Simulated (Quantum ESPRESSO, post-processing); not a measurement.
# 1T-TiTe2, layer by layer, part 4 of 7

Wanted: polarisability and band edges of 1T-TiTe2, layer by layer.

Quantum ESPRESSO 7.5; plane-wave DFT, PBE, GBRV ultrasoft pseudopotentials.

So far. Step 6 (SCF with pw.x, 1 layer: field −0.1 V/Å): By band count these two levels touch or overlap: there is no gap, and they are no band edges. Step 7 (Potential by pp.x, 1 layer): The slope in the vacuum is 0.100 eV/Å for an applied 0.10 V/Å, as it should be.

### 8. Band structure, 1 layer: no field

A bands run reads the converged density and follows the path given under K_POINTS.

n1.f0.bands.in

```
&control
  prefix = 'n1.f0.bands'
  outdir = './out'
  pseudo_dir = './pseudo'
  calculation = 'bands'
  tefield = .true.
  dipfield = .true.
/
&system
  ibrav = 0
  nat = 3
  ntyp = 2
  ecutwfc = 40
  ecutrho = 200
  occupations = 'smearing'
  smearing = 'fd'
  degauss = 0.004
  edir = 3
  emaxpos = 0.97
  eopreg = 0.04
  eamp = 0.0
  nbnd = 16
/
&electrons
  conv_thr = 1e-07
  mixing_beta = 0.4
  electron_maxstep = 120
  mixing_mode = 'local-TF'
/
ATOMIC_SPECIES
  Te  127.6000  te_pbe_v1.uspp.F.UPF
  Ti  47.8670  ti_pbe_v1.4.uspp.F.UPF
CELL_PARAMETERS angstrom
  3.68543911000000 0.00000000000000 0.00000000000000
  -1.84271955500000 3.19168389300000 0.00000000000000
  0.00000000000000 0.00000000000000 20.67592165300000
ATOMIC_POSITIONS crystal
  Te  0.666666666700 0.333333333300 0.414867980000
  Ti  0.000000000000 0.000000000000 0.500000000000
  Te  0.333333333300 0.666666666700 0.585132020000
K_POINTS crystal_b
4
  0.0000000000 0.0000000000 0.0000000000 12
  0.5000000000 0.0000000000 0.0000000000 12
  0.3333333333 0.3333333333 0.0000000000 12
  0.0000000000 0.0000000000 0.0000000000 1
```

Command:

```sh
cp -r out/n1.f0.save out/n1.f0.bands.save
cp out/n1.f0.xml out/n1.f0.bands.xml
OMP_NUM_THREADS=1 mpirun -n 4 pw.x -nk 4 -in n1.f0.bands.in > n1.f0.bands.out
```

The program printed:

```text
[banner, memory and clock lines left out]
Program PWSCF v.7.5 starts

          URL

     Presently no symmetry can be used with electric field

     Atomic positions and unit cell read from directory:
     ./out/n1.f0.bands.save/

     G-vector sticks info

     bravais-lattice index     =            0
     lattice parameter (alat)  =       6.9645  a.u.
     unit-cell volume          =    1641.2343 (a.u.)^3
     number of atoms/cell      =            3
     number of atomic types    =            2
     number of electrons       =        24.00
     number of Kohn-Sham states=           16
     kinetic-energy cutoff     =      40.0000  Ry
     charge density cutoff     =     200.0000  Ry
     Exchange-correlation=  SLA  PW   PBX  PBC
                           (   1   4   3   4   0   0   0)

     celldm(1)=   6.964471  celldm(2)=   0.000000  celldm(3)=   0.000000
     celldm(4)=   0.000000  celldm(5)=   0.000000  celldm(6)=   0.000000

     crystal axes: (cart. coord. in units of alat)
               a(1) = (   1.000000   0.000000   0.000000 )
               a(2) = (  -0.500000   0.866025   0.000000 )
               a(3) = (   0.000000   0.000000   5.610165 )

     reciprocal axes: (cart. coord. in units 2 pi/alat)
               b(1) = (  1.000000  0.577350 -0.000000 )
               b(2) = (  0.000000  1.154701  0.000000 )
               b(3) = (  0.000000 -0.000000  0.178248 )

     PseudoPot. # 1 for Te read from file:
     ./pseudo/te_pbe_v1.uspp.F.UPF
     Pseudo is Ultrasoft + core correction, Zval =  6.0
     Generated by new atomic code, or converted to UPF format
     Using radial grid of  891 points,  5 beta functions with:
                l(1) =   0
                l(2) =   0
                l(3) =   1
                l(4) =   1
                l(5) =   2
     Q(r) pseudized with  6 coefficients,  rinner =    1.800   1.800   1.800
                                                       1.800   1.800

     PseudoPot. # 2 for Ti read from file:
     ./pseudo/ti_pbe_v1.4.uspp.F.UPF
     Pseudo is Ultrasoft + core correction, Zval = 12.0
     Generated by new atomic code, or converted to UPF format
     Using radial grid of  851 points,  6 beta functions with:
                l(1) =   0
                l(2) =   0
                l(3) =   1
                l(4) =   1
                l(5) =   2
                l(6) =   2
     Q(r) pseudized with  6 coefficients,  rinner =    1.000   1.000   1.000
                                                       1.000   1.000

     atomic species   valence    mass     pseudopotential
     Te                6.00   127.60000     Te( 1.00)
     Ti               12.00    47.86700     Ti( 1.00)

     No symmetry found

   Cartesian axes

     site n.     atom                  positions (alat units)
         1        Te     tau(   1) = (   0.5000000   0.2886751   2.3274778  )
         2        Ti     tau(   2) = (   0.0000000   0.0000000   2.8050825  )
         3        Te     tau(   3) = (  -0.0000000   0.5773503   3.2826872  )

     number of k points=    37  Fermi-Dirac smearing, width (Ry)=  0.0040
                       cart. coord. in units 2pi/alat
        k(    1) = (   0.0000000   0.0000000   0.0000000), wk =   0.0540541
        k(    2) = (   0.0416667   0.0240563   0.0000000), wk =   0.0540541
        k(    3) = (   0.0833333   0.0481125   0.0000000), wk =   0.0540541
        k(    4) = (   0.1250000   0.0721688   0.0000000), wk =   0.0540541
        k(    5) = (   0.1666667   0.0962250   0.0000000), wk =   0.0540541
        k(    6) = (   0.2083333   0.1202813   0.0000000), wk =   0.0540541
        k(    7) = (   0.2500000   0.1443376   0.0000000), wk =   0.0540541
        k(    8) = (   0.2916667   0.1683938   0.0000000), wk =   0.0540541
        k(    9) = (   0.3333333   0.1924501   0.0000000), wk =   0.0540541
        k(   10) = (   0.3750000   0.2165064   0.0000000), wk =   0.0540541
        k(   11) = (   0.4166667   0.2405626   0.0000000), wk =   0.0540541
        k(   12) = (   0.4583333   0.2646189   0.0000000), wk =   0.0540541
        k(   13) = (   0.5000000   0.2886751   0.0000000), wk =   0.0540541
        k(   14) = (   0.4861111   0.3127314   0.0000000), wk =   0.0540541
        k(   15) = (   0.4722222   0.3367877   0.0000000), wk =   0.0540541
        k(   16) = (   0.4583333   0.3608439   0.0000000), wk =   0.0540541
        k(   17) = (   0.4444444   0.3849002   0.0000000), wk =   0.0540541
        k(   18) = (   0.4305556   0.4089564   0.0000000), wk =   0.0540541
        k(   19) = (   0.4166667   0.4330127   0.0000000), wk =   0.0540541
        k(   20) = (   0.4027778   0.4570690   0.0000000), wk =   0.0540541
        k(   21) = (   0.3888889   0.4811252   0.0000000), wk =   0.0540541
        k(   22) = (   0.3750000   0.5051815   0.0000000), wk =   0.0540541
        k(   23) = (   0.3611111   0.5292377   0.0000000), wk =   0.0540541
        k(   24) = (   0.3472222   0.5532940   0.0000000), wk =   0.0540541
        k(   25) = (   0.3333333   0.5773503   0.0000000), wk =   0.0540541
        k(   26) = (   0.3055556   0.5292377   0.0000000), wk =   0.0540541
        k(   27) = (   0.2777778   0.4811252   0.0000000), wk =   0.0540541
        k(   28) = (   0.2500000   0.4330127   0.0000000), wk =   0.0540541
        k(   29) = (   0.2222222   0.3849002   0.0000000), wk =   0.0540541
        k(   30) = (   0.1944444   0.3367877   0.0000000), wk =   0.0540541
        k(   31) = (   0.1666667   0.2886751   0.0000000), wk =   0.0540541
        k(   32) = (   0.1388889   0.2405626   0.0000000), wk =   0.0540541
        k(   33) = (   0.1111111   0.1924501   0.0000000), wk =   0.0540541
        k(   34) = (   0.0833333   0.1443376   0.0000000), wk =   0.0540541
        k(   35) = (   0.0555556   0.0962250   0.0000000), wk =   0.0540541
        k(   36) = (   0.0277778   0.0481125   0.0000000), wk =   0.0540541
        k(   37) = (   0.0000000   0.0000000   0.0000000), wk =   0.0540541

     Dense  grid:    78559 G-vectors     FFT dimensions: (  32,  32, 180)

     Smooth grid:    55939 G-vectors     FFT dimensions: (  30,  30, 160)

     The potential is recalculated from file :
     ./out/n1.f0.bands.save/charge-density

     negative rho (up, down):  4.060E-03 0.000E+00

     Adding external electric field

     Computed dipole along edir(3) :
        Dipole               -0.0000 Ry au,         -0.0001 Debye
        Dipole field         -0.0000 Ry au,

        Potential amp.        0.0000 Ry
        Total length         37.5090 bohr

     Starting wfcs are   18 randomized atomic wfcs

     Band Structure Calculation
     Davidson diagonalization with overlap

     ethr =  4.17E-10,  avg # of iterations = 36.1

     End of band structure calculation

          k = 0.0000 0.0000 0.0000 (  6913 PWs)   bands (ev):

   -57.9757 -34.2235 -34.2235 -34.2012 -12.7646 -11.9591  -4.9748  -2.1951
    -1.9324  -1.9324  -0.1177  -0.0735  -0.0735   0.7678   0.7678   2.9407

          k = 0.0417 0.0241 0.0000 (  6931 PWs)   bands (ev):

   -57.9756 -34.2244 -34.2237 -34.2010 -12.7440 -11.9448  -4.9515  -2.3122
    -1.9296  -1.8457  -0.2072  -0.1379  -0.1050   0.7409   0.8116   2.7922

          k = 0.0833 0.0481 0.0000 (  6934 PWs)   bands (ev):

   -57.9754 -34.2271 -34.2244 -34.2004 -12.6825 -11.9024  -4.8820  -2.5268
    -1.9224  -1.7261  -0.5504  -0.2922  -0.1223   0.7055   0.9035   2.4566

          k = 0.1250 0.0722 0.0000 (  6938 PWs)   bands (ev):

   -57.9751 -34.2314 -34.2254 -34.1995 -12.5815 -11.8332  -4.7682  -2.7753
    -1.9152  -1.6515  -1.0648  -0.4785  -0.1530   0.7017   0.9862   2.0958

          k = 0.1667 0.0962 0.0000 (  6920 PWs)   bands (ev):

   -57.9747 -34.2370 -34.2267 -34.1983 -12.4437 -11.7397  -4.6138  -3.0476
    -1.9151  -1.7791  -1.5261  -0.6609  -0.2101   0.7224   1.0286   1.8197

          k = 0.2083 0.1203 0.0000 (  6964 PWs)   bands (ev):

   -57.9742 -34.2434 -34.2282 -34.1969 -12.2728 -11.6257  -4.4252  -3.3413
    -2.3704  -1.9307  -1.6158  -0.8173  -0.3008   0.7530   1.0235   1.6938

          k = 0.2500 0.1443 0.0000 (  6978 PWs)   bands (ev):

   -57.9737 -34.2504 -34.2298 -34.1954 -12.0747 -11.4965  -4.2181  -3.6562
    -2.9792  -1.9687  -1.7234  -0.9350  -0.4128   0.7941   0.9823   1.7227

          k = 0.2917 0.1684 0.0000 (  7020 PWs)   bands (ev):

   -57.9731 -34.2573 -34.2314 -34.1938 -11.8573 -11.3595  -4.1061  -3.9410
    -3.4723  -2.0285  -1.8736  -1.0123  -0.5193   0.8526   0.9247   1.8608

          k = 0.3333 0.1925 0.0000 (  7024 PWs)   bands (ev):

   -57.9726 -34.2637 -34.2329 -34.1924 -11.6321 -11.2245  -4.4665  -4.0855
    -3.5547  -2.1004  -2.0396  -1.0574  -0.6045   0.8685   0.9237   2.0555

          k = 0.3750 0.2165 0.0000 (  7024 PWs)   bands (ev):

   -57.9722 -34.2692 -34.2342 -34.1912 -11.4145 -11.1036  -4.8868  -4.3474
    -3.3577  -2.1926  -2.1711  -1.0822  -0.6677   0.8237   0.9952   2.2553

          k = 0.4167 0.2406 0.0000 (  7010 PWs)   bands (ev):

   -57.9719 -34.2735 -34.2352 -34.1903 -11.2240 -11.0115  -5.2377  -4.5583
    -3.1577  -2.3121  -2.2292  -1.0956  -0.7127   0.7937   1.0539   2.4012

          k = 0.4583 0.2646 0.0000 (  7022 PWs)   bands (ev):

   -57.9717 -34.2761 -34.2359 -34.1897 -11.0833 -10.9620  -5.4683  -4.6929
    -3.0155  -2.3868  -2.2668  -1.1025  -0.7410   0.7773   1.0908   2.4585

          k = 0.5000 0.2887 0.0000 (  7024 PWs)   bands (ev):

   -57.9716 -34.2770 -34.2361 -34.1895 -11.0238 -10.9541  -5.5487  -4.7393
    -2.9640  -2.4121  -2.2798  -1.1047  -0.7509   0.7722   1.1030   2.4657

          k = 0.4861 0.3127 0.0000 (  7015 PWs)   bands (ev):

   -57.9716 -34.2769 -34.2363 -34.1895 -11.0202 -10.9518  -5.5405  -4.7342
    -2.9617  -2.4217  -2.2879  -1.2405  -0.6447   0.7734   1.0995   2.4661

          k = 0.4722 0.3368 0.0000 (  7013 PWs)   bands (ev):

   -57.9716 -34.2765 -34.2371 -34.1894 -11.0096 -10.9448  -5.5159  -4.7189
    -2.9554  -2.4517  -2.3108  -1.4935  -0.4763   0.7774   1.0889   2.3567

          k = 0.4583 0.3608 0.0000 (  7011 PWs)   bands (ev):

   -57.9715 -34.2758 -34.2383 -34.1893 -10.9924 -10.9334  -5.4751  -4.6937
    -2.9481  -2.5047  -2.3444  -1.7788  -0.3182   0.7850   1.0714   2.1840

          k = 0.4444 0.3849 0.0000 (  7023 PWs)   bands (ev):

   -57.9715 -34.2749 -34.2400 -34.1892 -10.9693 -10.9181  -5.4183  -4.6592
    -2.9472  -2.5834  -2.3830  -2.0702  -0.1768   0.7966   1.0469   2.0113

          k = 0.4306 0.4090 0.0000 (  7029 PWs)   bands (ev):

   -57.9714 -34.2738 -34.2421 -34.1890 -10.9414 -10.8996  -5.3458  -4.6161
    -2.9731  -2.6875  -2.4224  -2.3374  -0.0491   0.8112   1.0156   1.8600

          k = 0.4167 0.4330 0.0000 (  7029 PWs)   bands (ev):

   -57.9714 -34.2724 -34.2445 -34.1888 -10.9101 -10.8787  -5.2579  -4.5658
    -3.0734  -2.8120  -2.5253  -2.4600   0.0689   0.8252   0.9780   1.7431

          k = 0.4028 0.4571 0.0000 (  7033 PWs)   bands (ev):

   -57.9713 -34.2709 -34.2471 -34.1886 -10.8771 -10.8564  -5.1553  -4.5102
    -3.2760  -2.9494  -2.6002  -2.4944   0.1806   0.8325   0.9346   1.6697

          k = 0.3889 0.4811 0.0000 (  7041 PWs)   bands (ev):

   -57.9712 -34.2691 -34.2499 -34.1885 -10.8446 -10.8341  -5.0387  -4.4525
    -3.5288  -3.0898  -2.6099  -2.5243   0.2881   0.8268   0.8863   1.6455

          k = 0.3750 0.5052 0.0000 (  7025 PWs)   bands (ev):

   -57.9712 -34.2672 -34.2527 -34.1883 -10.8152 -10.8131  -4.9093  -4.3974
    -3.7848  -3.2216  -2.5974  -2.5482   0.3923   0.8060   0.8344   1.6696

          k = 0.3611 0.5292 0.0000 (  7031 PWs)   bands (ev):

   -57.9711 -34.2651 -34.2555 -34.1882 -10.7950 -10.7915  -4.7693  -4.3521
    -4.0219  -3.3311  -2.5812  -2.5648   0.4931   0.7741   0.7806   1.7341

          k = 0.3472 0.5533 0.0000 (  7023 PWs)   bands (ev):

   -57.9711 -34.2630 -34.2582 -34.1881 -10.7813 -10.7767  -4.6266  -4.3257
    -4.2225  -3.4039  -2.5727  -2.5702   0.5886   0.7278   0.7369   1.8285

          k = 0.3333 0.5774 0.0000 (  7017 PWs)   bands (ev):

   -57.9711 -34.2607 -34.2607 -34.1881 -10.7738 -10.7737  -4.5375  -4.3244
    -4.3243  -3.4289  -2.5706  -2.5705   0.6555   0.6995   0.6995   1.9427

          k = 0.3056 0.5292 0.0000 (  7015 PWs)   bands (ev):

   -57.9711 -34.2646 -34.2559 -34.1882 -10.8140 -10.7830  -4.6948  -4.3764
    -4.0437  -3.3437  -2.6216  -2.5308   0.5761   0.6343   0.8399   1.7031

          k = 0.2778 0.4811 0.0000 (  7053 PWs)   bands (ev):

   -57.9713 -34.2668 -34.2511 -34.1887 -10.9262 -10.8318  -4.7508  -4.4195
    -3.6613  -3.1498  -2.7513  -2.4345   0.4955   0.5878   0.9385   1.5136

          k = 0.2500 0.4330 0.0000 (  7061 PWs)   bands (ev):

   -57.9716 -34.2668 -34.2463 -34.1895 -11.1079 -10.9225  -4.6323  -4.3891
    -3.2948  -2.9257  -2.9141  -2.2742   0.4008   0.5592   0.9846   1.4194

          k = 0.2222 0.3849 0.0000 (  7047 PWs)   bands (ev):

   -57.9720 -34.2646 -34.2418 -34.1907 -11.3420 -11.0498  -4.3590  -4.2686
    -3.2947  -2.7909  -2.6632  -2.0543   0.2734   0.5457   1.0205   1.4041

          k = 0.1944 0.3368 0.0000 (  7033 PWs)   bands (ev):

   -57.9726 -34.2604 -34.2377 -34.1922 -11.6040 -11.2021  -4.0671  -4.0130
    -3.4961  -2.4552  -2.3995  -1.7977   0.1362   0.5500   1.0368   1.4668

          k = 0.1667 0.2887 0.0000 (  7035 PWs)   bands (ev):

   -57.9732 -34.2545 -34.2340 -34.1939 -11.8700 -11.3653  -4.0126  -3.8056
    -3.2615  -2.1714  -2.1231  -1.5367   0.0227   0.5868   0.9938   1.6365

          k = 0.1389 0.2406 0.0000 (  6995 PWs)   bands (ev):

   -57.9738 -34.2476 -34.2308 -34.1957 -12.1206 -11.5255  -4.2580  -3.5085
    -2.6934  -1.9666  -1.8589  -1.2891  -0.0498   0.6780   0.9104   1.8941

          k = 0.1111 0.1925 0.0000 (  6969 PWs)   bands (ev):

   -57.9744 -34.2404 -34.2282 -34.1974 -12.3413 -11.6709  -4.4993  -3.1975
    -2.1360  -1.7611  -1.6756  -1.0290  -0.0844   0.8192   0.8193   2.0451

          k = 0.0833 0.1443 0.0000 (  6937 PWs)   bands (ev):

   -57.9749 -34.2337 -34.2261 -34.1990 -12.5219 -11.7926  -4.7011  -2.8899
    -1.9464  -1.6285  -1.2412  -0.7277  -0.0965   0.7457   0.9296   2.1095

          k = 0.0556 0.0962 0.0000 (  6939 PWs)   bands (ev):

   -57.9754 -34.2283 -34.2247 -34.2002 -12.6553 -11.8837  -4.8514  -2.5992
    -1.9248  -1.6940  -0.6535  -0.4222  -0.0997   0.7120   0.9161   2.3841

          k = 0.0278 0.0481 0.0000 (  6937 PWs)   bands (ev):

   -57.9756 -34.2248 -34.2238 -34.2010 -12.7371 -11.9401  -4.9437  -2.3420
    -1.9289  -1.8259  -0.2356  -0.1762  -0.0986   0.7353   0.8232   2.7516

          k = 0.0000 0.0000 0.0000 (  6913 PWs)   bands (ev):

   -57.9757 -34.2235 -34.2235 -34.2012 -12.7646 -11.9591  -4.9748  -2.1951
    -1.9324  -1.9324  -0.1177  -0.0735  -0.0735   0.7678   0.7678   2.9407

     XML data file, pseudopotentials, collected wavefunctions

                                        0.00s GPU  (     354 calls)
```

It took 15 s on 4 MPI ranks of Arm Neoverse V1, shared host; peak memory 0.31 GiB.

This step gave:

* dipole along the normal: -2.08e-5 e·Å
* valence top, on the run's zero: -0.07348 eV
* conduction bottom, on the run's zero: -0.7509 eV

Band numbers count within the set of bands kept for display. Electronic bands along the path, in eV, zero at the Fermi level; # counts the bands kept:

| point | #3 | #4 | #5 | #6 | #7 | #8 | #9 | #10 |
| --- | --- | --- | --- | --- | --- | --- | --- | --- |
| Γ | -1.36 | -1.36 | 0.45 | 0.50 | 0.50 | 1.34 | 1.34 | 3.51 |
| halfway | -2.41 | -1.40 | -1.15 | -0.36 | 0.16 | 1.37 | 1.55 | 2.29 |
| M | -2.39 | -1.84 | -1.71 | -0.53 | -0.18 | 1.34 | 1.67 | 3.04 |
| halfway | -2.50 | -2.24 | -1.95 | -1.89 | 0.64 | 1.40 | 1.55 | 2.31 |
| K | -3.75 | -2.86 | -2.00 | -2.00 | 1.23 | 1.27 | 1.27 | 2.51 |
| halfway | -2.69 | -1.60 | -1.55 | -0.97 | 0.59 | 1.16 | 1.56 | 2.21 |
| Γ | -1.36 | -1.36 | 0.45 | 0.50 | 0.50 | 1.34 | 1.34 | 3.51 |

The electronic bands as a text plot (rows in eV, shown from -5.0 to 2.0 only):

```
    1.8 |                                       **
    1.5 |   ***************************   **************  ****
    1.3 |***********    ************  ***************************
    1.0 |                            ***    ******
    0.7 |                          **             ****
    0.4 |*********              ***                   ***********
    0.1 |   ***   ******       *                            **
   -0.2 |      ***      *******                           ****
   -0.5 |    **   ************                          **
   -0.8 |                     *                       **  **
   -1.1 |   ********           **                   **  ******
   -1.4 |***************         *              ****  **  *******
   -1.6 |***          *********** *           **    **  **    ***
   -1.9 |   *    *         *******************    **        **
   -2.2 |    **                   **        ******    **  **
   -2.5 |      ** **     **************     **          **
   -2.8 |        *  **  *           *  *****  **********
   -3.1 |         **  **             **     **      **
   -3.4 |           ****               *  **      ****
   -3.7 |         ****  *              *****  ****    **
   -4.0 |      ***    ** **      ****** **  ****        **
   -4.3 | *****         *  ******     **  ****            ******
   -4.5 |*               **        ***                          *
   -4.8 |                  ********
         Γ                   M           K                      Γ
```

By band count these two levels touch or overlap: there is no gap, and they are no band edges.

### 9. Polarisability from the dipole between 0 and 0.1 V/A, 1 layer

Numbers from this step:

- change of slope in the vacuum: 0.09999 eV/Å
- polarisability a cell: 5.811 Å³
- sheet polarisability 4πα/A: 6.208 Å

Change of the potential energy, second field less first against z:

| z (Å) | change of the potential energy, second field less first (eV) |
| --- | --- |
| 0 | -0.361 |
| 1 | -0.623 |
| 2 | -0.523 |
| 3 | -0.423 |
| 4 | -0.323 |
| 5 | -0.223 |
| 6 | -0.126 |
| 7 | -0.0438 |
| 8 | -0.00871 |
| 9 | -0.00256 |
| 10 | -0.00240 |
| 11 | 0.00299 |
| 12 | 0.00280 |
| 13 | 0.0135 |
| 14 | 0.0673 |
| 15 | 0.158 |
| 16 | 0.257 |
| 17 | 0.356 |
| 18 | 0.456 |
| 19 | 0.556 |
| 20 | 0.647 |

(Part 4 of 7 ends here.)

[Logs are printed without paths, hosts, clocks, repeated set-up lines and the standing remarks that a program may print on its own settings, such as how far it seeks lower states.]

[Hosts, paths, dates, database ids (printed as entryN), source tags and the programs' standing remarks are cut or masked in the printed files.]

[Maps of the electrostatic potential energy from the unnamed code leave out the sawtooth potential of an applied field or a dipole correction, so their vacuum need not be flat; planar profiles and work functions include it.]
